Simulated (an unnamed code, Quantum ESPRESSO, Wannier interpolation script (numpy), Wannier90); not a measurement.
# 2H NiF2 monolayer: intrinsic Hall effects, part 2 of 3

How large a transverse current does the Berry curvature of 2H NiF2 monolayer drive, and how does it follow the filling?

Quantum ESPRESSO and Wannier90; PBE, plane waves, spinors with spin–orbit coupling; Wannier interpolation.

So far. Step 4 (The state with spin–orbit coupling): The run ends ferromagnetic, in the typed pattern.

## 8. Wannier90

Level of this step: PBE plane-wave DFT on spinors with spin-orbit coupling, PseudoDojo norm-conserving fully relativistic potentials; Wannier functions (Wannier90).

The subspace is chosen for smoothness across the zone with the frozen states kept; with no localisation steps the functions are the projections of the trial orbitals on that subspace.

The input, w.win:

```
num_wann = 28
num_bands = 94
exclude_bands = 1-8
dis_win_max = 25.91
dis_froz_max = -0.61
dis_num_iter = 40
dis_conv_tol = 1e-7
dis_mix_ratio = 0.8
num_iter = 0
conv_tol = 1e-6
conv_window = 4
num_print_cycles = 50
guiding_centres = true
spinors = true
spn_formatted = true
write_u_matrices = true
begin projections
f=0.000000,-0.000000,0.500000:s;d
f=0.333333,0.666667,0.579439:s;p
f=0.333333,0.666667,0.420561:s;p
end projections
begin unit_cell_cart
ang
 2.90383745 -0.00000000 0.00000000
 -1.45191872 2.51479700 0.00000000
 0.00000000 0.00000000 15.34000000
end unit_cell_cart
begin atoms_frac
Ni 0.00000000 -0.00000000 0.50000000
F 0.33333333 0.66666667 0.57943883
F 0.33333333 0.66666667 0.42056117
end atoms_frac
mp_grid = 5 5 1
begin kpoints
 0.0000000000 0.0000000000 0.0000000000
 0.0000000000 0.2000000000 0.0000000000
 0.0000000000 0.4000000000 0.0000000000
 ... (the rest of the uniform mesh)
end kpoints
```

The run is started by

```sh
> OMP_NUM_THREADS=1 mpirun -n 4 wannier90.x w > wannier90.out
```

Log:

```text
[excerpt: banners, tables of k-points and intermediate centres left out]
                                    SYSTEM
                                    ------
                              Lattice Vectors (Ang)
                    a_1     2.903837  -0.000000   0.000000
                    a_2    -1.451919   2.514797   0.000000
                    a_3     0.000000   0.000000  15.340000
                   Unit Cell Volume:     112.02130  (Ang^3)
                        Reciprocal-Space Vectors (Ang^-1)
                    b_1     2.163752   1.249243  -0.000000
                    b_2     0.000000   2.498486  -0.000000
                    b_3    -0.000000  -0.000000   0.409595
 *----------------------------------------------------------------------------*
 |   Site       Fractional Coordinate          Cartesian Coordinate (Ang)     |
 +----------------------------------------------------------------------------+
 | ni   1   0.00000   0.00000   0.50000   |    0.00000   0.00000   7.67000    |
 | f    1   0.33333   0.66667   0.57944   |   -0.00000   1.67653   8.88859    |
 | f    2   0.33333   0.66667   0.42056   |   -0.00000   1.67653   6.45141    |
 *----------------------------------------------------------------------------*
                                ------------
[... cut ...]
  WF centre and spread   10  (  0.000000, -0.024795,  7.670000 )     0.48124816
  WF centre and spread   11  (  0.000000,  0.018239,  7.670000 )     0.45001187
  WF centre and spread   12  (  0.000000,  0.024799,  7.670000 )     0.48124751
  WF centre and spread   13  ( -0.000013,  1.676539,  8.872307 )     0.41391968
  WF centre and spread   14  ( -0.000013,  1.676539,  8.872730 )     0.40988059
  WF centre and spread   15  ( -0.000000,  1.676531,  8.854838 )     0.55297808
  WF centre and spread   16  ( -0.000000,  1.676532,  8.854019 )     0.55743817
  WF centre and spread   17  (  0.000012,  1.678433,  8.856402 )     0.54871622
  WF centre and spread   18  (  0.000012,  1.678565,  8.857361 )     0.55551221
  WF centre and spread   19  ( -0.000000,  1.674591,  8.856402 )     0.54871548
  WF centre and spread   20  ( -0.000000,  1.674458,  8.857362 )     0.55551096
  WF centre and spread   21  ( -0.000013,  1.676539,  6.467693 )     0.41391968
  WF centre and spread   22  ( -0.000013,  1.676539,  6.467270 )     0.40988059
  WF centre and spread   23  ( -0.000000,  1.676531,  6.485162 )     0.55297808
  WF centre and spread   24  ( -0.000000,  1.676532,  6.485981 )     0.55743817
  WF centre and spread   25  (  0.000012,  1.678433,  6.483598 )     0.54871622
  WF centre and spread   26  (  0.000012,  1.678565,  6.482639 )     0.55551221
  WF centre and spread   27  ( -0.000000,  1.674591,  6.483598 )     0.54871548
  WF centre and spread   28  ( -0.000000,  1.674458,  6.482638 )     0.55551096
  Sum of centres and spreads ( -0.000044, 26.824375,214.760000 )    16.00033139
         Spreads (Ang^2)       Omega I      =    12.244274029
        ================       Omega D      =     0.003435030
                               Omega OD     =     3.752622339
    Final Spread (Ang^2)       Omega Total  =    16.000331398
 Writing checkpoint file w.chk... done
 *---------------------------------------------------------------------------*
 |                               PLOTTING                                    |
 *---------------------------------------------------------------------------*
 *===========================================================================*
 *===========================================================================*
 All done: wannier90 exiting
```

Wannier90's subspace iteration was stopped at its cap, which is common practice; the check of the interpolation is the first test of the model.

Read from the output:

| Item | Value |
| --- | --- |
| gauge-invariant spread | 12.24 Å² |
| diagonal spread | 0.003435 Å² |
| off-diagonal spread | 3.753 Å² |
| total spread | 16.00 Å² |

## 9. Check of the interpolation

Before any sum the model is held against the path.

The input, w.win:

```
(the same file with)
geninterp = true
```

The run is started by

```sh
> OMP_NUM_THREADS=1 postw90.x w > geninterp.out
```

Log:

```text
[excerpt: banners, tables of k-points and intermediate centres left out]
                                    SYSTEM
                                    ------
                              Lattice Vectors (Ang)
                    a_1     2.903837  -0.000000   0.000000
                    a_2    -1.451919   2.514797   0.000000
                    a_3     0.000000   0.000000  15.340000
                   Unit Cell Volume:     112.02130  (Ang^3)
                        Reciprocal-Space Vectors (Ang^-1)
                    b_1     2.163752   1.249243  -0.000000
                    b_2     0.000000   2.498486  -0.000000
                    b_3    -0.000000  -0.000000   0.409595
 *----------------------------------------------------------------------------*
 |   Site       Fractional Coordinate          Cartesian Coordinate (Ang)     |
 +----------------------------------------------------------------------------+
 | ni   1   0.00000   0.00000   0.50000   |    0.00000   0.00000   7.67000    |
 | f    1   0.33333   0.66667   0.57944   |   -0.00000   1.67653   8.88859    |
 | f    2   0.33333   0.66667   0.42056   |   -0.00000   1.67653   6.45141    |
 *----------------------------------------------------------------------------*
 *-------------------------------- POSTW90 -----------------------------------*
 |  Number of Wannier Functions               :                28             |
 |  Number of electrons per state             :                 1             |
 |  Scissor shift applied to conduction bands :             0.000             |
 |  Number of valence bands                   :       not defined             |
 |  Fermi energy (eV)                         :             0.000             |
 |  Output verbosity (1=low, 5=high)          :                 1             |
[... cut ...]
 *----------------------------------------------------------------------------*
 *----------------------------------------------------------------------------*
 *------------------------Generic Band Interpolation--------------------------*
 |  Compute Properties at given k-points      :                 T             |
 |  Calculate band gradients                  :                 F             |
 |  Write data into a single file             :                 T             |
 *----------------------------------------------------------------------------*
 *---------------------------------- K-MESH ----------------------------------*
 +----------------------------------------------------------------------------+
 |                    Distance to Nearest-Neighbour Shells                    |
 |                    ------------------------------------                    |
 |          Shell             Distance (Ang^-1)          Multiplicity         |
 |          -----             -----------------          ------------         |
 +----------------------------------------------------------------------------+
 | The b-vectors are chosen automatically                                     |
 | The following shells are used:                       1,  2                 |
 +----------------------------------------------------------------------------+
 |                        Shell   # Nearest-Neighbours                        |
 |                        -----   --------------------                        |
 |                          1               2                                 |
 |                          2               6                                 |
 +----------------------------------------------------------------------------+
 | Completeness relation is fully satisfied [Eq. (B1), PRB 56, 12847 (1997)]  |
 +----------------------------------------------------------------------------+
 |                  b_k Vectors (Ang^-1) and Weights (Ang^2)                  |
 |                  ----------------------------------------                  |
 |            No.         b_k(x)      b_k(y)      b_k(z)        w_b           |
 |            ---        --------------------------------     --------        |
 +----------------------------------------------------------------------------+
 |                           b_k Directions (Ang^-1)                          |
 |                           -----------------------                          |
 |            No.           x           y           z                         |
 |            ---        --------------------------------                     |
 +----------------------------------------------------------------------------+
 Reading restart information from file w.chk :
 written on   at 23:04:33 ... done
 *---------------------------------------------------------------------------*
 |                      Generic Band Interpolation routines                  |
 *---------------------------------------------------------------------------*
 |                                All done.                                  |
 *---------------------------------------------------------------------------*
 *===========================================================================*
 *===========================================================================*
 All done: postw90 exiting
```

Wannier model against the run's bands. Electronic bands along the path, in eV, zero at the Fermi level; # counts the bands kept:

```tsv
point	#16	#17	#18	#19	#20	#21	#22	#23
Γ	-1.40	-1.27	-0.33	-0.19	0.05	0.14	2.37	3.82
halfway	-1.54	-1.40	-0.41	-0.25	0.07	0.39	5.92	6.39
M	-1.65	-1.57	-0.62	-0.28	0.29	0.62	8.35	8.84
halfway	-1.60	-1.42	-0.94	0.01	0.22	0.71	8.61	9.11
K	-1.39	-1.29	-1.28	0.14	0.21	0.76	8.97	9.42
halfway	-1.55	-1.47	-0.53	-0.16	0.03	0.52	6.56	7.01
Γ	-1.40	-1.27	-0.33	-0.19	0.05	0.14	2.37	3.82
```

The same for DFT:

```tsv
point	#16	#17	#18	#19	#20	#21	#22	#23
Γ	-1.40	-1.27	-0.33	-0.19	0.05	0.14	2.37	2.60
M	-1.66	-1.57	-0.62	-0.27	0.29	0.62	7.16	7.37
K	-1.39	-1.29	-1.29	0.14	0.21	0.76	7.89	8.11
Γ	-1.40	-1.27	-0.33	-0.19	0.05	0.14	2.37	2.60
```

This step gave:

```
miss along the path near the Fermi energy, r.m.s.  : 0.0016 eV
miss along the path near the Fermi energy, largest : 0.0053 eV
```

## 10. Hall conductivity by postw90

postw90 sums the same curvature point by point at zero temperature, here on a coarse mesh as a check of size and sign.

The input, w.win:

```
(the same file with)
berry = true
berry_task = ahc
berry_kmesh = 60 60 1
berry_curv_adpt_kmesh = 5
berry_curv_adpt_kmesh_thresh = 200
fermi_energy_min = -4.1161
fermi_energy_max = -2.1161
fermi_energy_step = 0.1
```

The run is started by

```sh
> OMP_NUM_THREADS=1 mpirun -n 4 postw90.x w > ahc.out
```

Log:

```text
[excerpt: banners, tables of k-points and intermediate centres left out]
                                    SYSTEM
                                    ------
                              Lattice Vectors (Ang)
                    a_1     2.903837  -0.000000   0.000000
                    a_2    -1.451919   2.514797   0.000000
                    a_3     0.000000   0.000000  15.340000
                   Unit Cell Volume:     112.02130  (Ang^3)
                        Reciprocal-Space Vectors (Ang^-1)
                    b_1     2.163752   1.249243  -0.000000
                    b_2     0.000000   2.498486  -0.000000
                    b_3    -0.000000  -0.000000   0.409595
 *----------------------------------------------------------------------------*
 |   Site       Fractional Coordinate          Cartesian Coordinate (Ang)     |
 +----------------------------------------------------------------------------+
 | ni   1   0.00000   0.00000   0.50000   |    0.00000   0.00000   7.67000    |
 | f    1   0.33333   0.66667   0.57944   |   -0.00000   1.67653   8.88859    |
 | f    2   0.33333   0.66667   0.42056   |   -0.00000   1.67653   6.45141    |
 *----------------------------------------------------------------------------*
 *-------------------------------- POSTW90 -----------------------------------*
 |  Number of Wannier Functions               :                28             |
 |  Number of electrons per state             :                 1             |
 |  Scissor shift applied to conduction bands :             0.000             |
 |  Number of valence bands                   :       not defined             |
 |  Fermi energy     :      21 steps from   -4.116 to   -2.116 eV             |
 |  Output verbosity (1=low, 5=high)          :                 1             |
[... cut ...]
 ==========     0.0000    -0.0000    14.1728
 Fermi energy (ev):   -3.1161
  Points triggering refinement:    0( 0.00%)
 AHC (S/cm)       x          y          z
 ==========    -0.0000     0.0000     8.6108
 Fermi energy (ev):   -3.0161
  Points triggering refinement:    0( 0.00%)
 AHC (S/cm)       x          y          z
 ==========    -0.0000     0.0000   227.7243
 Fermi energy (ev):   -2.9161
  Points triggering refinement:    0( 0.00%)
 AHC (S/cm)       x          y          z
 ==========     0.0000    -0.0000   118.5894
 Fermi energy (ev):   -2.8161
  Points triggering refinement:    0( 0.00%)
 AHC (S/cm)       x          y          z
 ==========    -0.0000     0.0000    45.5016
 Fermi energy (ev):   -2.7161
  Points triggering refinement:    0( 0.00%)
 AHC (S/cm)       x          y          z
 ==========    -0.0000    -0.0000    16.5051
 Fermi energy (ev):   -2.6161
  Points triggering refinement:    0( 0.00%)
 AHC (S/cm)       x          y          z
 ==========    -0.0000    -0.0000     3.1418
 Fermi energy (ev):   -2.5161
  Points triggering refinement:    0( 0.00%)
 AHC (S/cm)       x          y          z
 ==========    -0.0000     0.0000    -1.7496
 Fermi energy (ev):   -2.4161
  Points triggering refinement:    0( 0.00%)
 AHC (S/cm)       x          y          z
 ==========     0.0000    -0.0000     2.5243
 Fermi energy (ev):   -2.3161
  Points triggering refinement:    0( 0.00%)
 AHC (S/cm)       x          y          z
 ==========    -0.0000    -0.0000     0.0000
 Fermi energy (ev):   -2.2161
  Points triggering refinement:    0( 0.00%)
 AHC (S/cm)       x          y          z
 ==========    -0.0000    -0.0000     0.0000
 Fermi energy (ev):   -2.1161
  Points triggering refinement:    0( 0.00%)
 AHC (S/cm)       x          y          z
 ==========    -0.0000    -0.0000     0.0000
 *===========================================================================*
 *===========================================================================*
 All done: postw90 exiting
```

T = 0 K, mesh [60, 60, 1]. Table of anomalous Hall conductivity, xy by shift of the Fermi energy, zero at the Fermi energy typed for the model:

```tsv
shift of the Fermi energy (eV)	anomalous Hall conductivity, xy (e²/h)
-1.000	-0.15
-0.900	-0.092
-0.800	-0.054
-0.700	-0.026
-0.600	-0.015
-0.500	-0.048
-0.400	-0.27
-0.300	-0.374
-0.200	0.03
-0.100	0.056
0.000	0.034
0.100	0.902
0.200	0.47
0.300	0.18
0.400	0.065
0.500	0.012
0.600	-0.007
0.700	0.01
0.800	0
0.900	0
1.000	0
```

The scan is centred on the Fermi energy typed for the model. At zero temperature and on this coarse mesh it is a rough check: at zero shift it gives 0.034 against 0.056 from the script's dense sum, whose Fermi energy is moved by +24 meV.

(Continued in part 3 of 3.)

[Logs and program files are shortened in this print: banners, set-up blocks, solver, clock and traceback lines can be left out without a mark of their own.]

[Logs are printed without paths, hosts, clocks, repeated set-up lines and the standing remarks that a program may print on its own settings, such as how far it seeks lower states.]

[Hosts, paths, dates, database ids (printed as entryN), source tags and the programs' standing remarks are cut or masked in the printed files.]

[Where a cell is said to come from a database of computed structures, the database is the Materials Project.]

[Lattice constants of own cells that a recipe calls measured were typed without a cited source.]

[This study's Quantum ESPRESSO runs used version 7.5.]
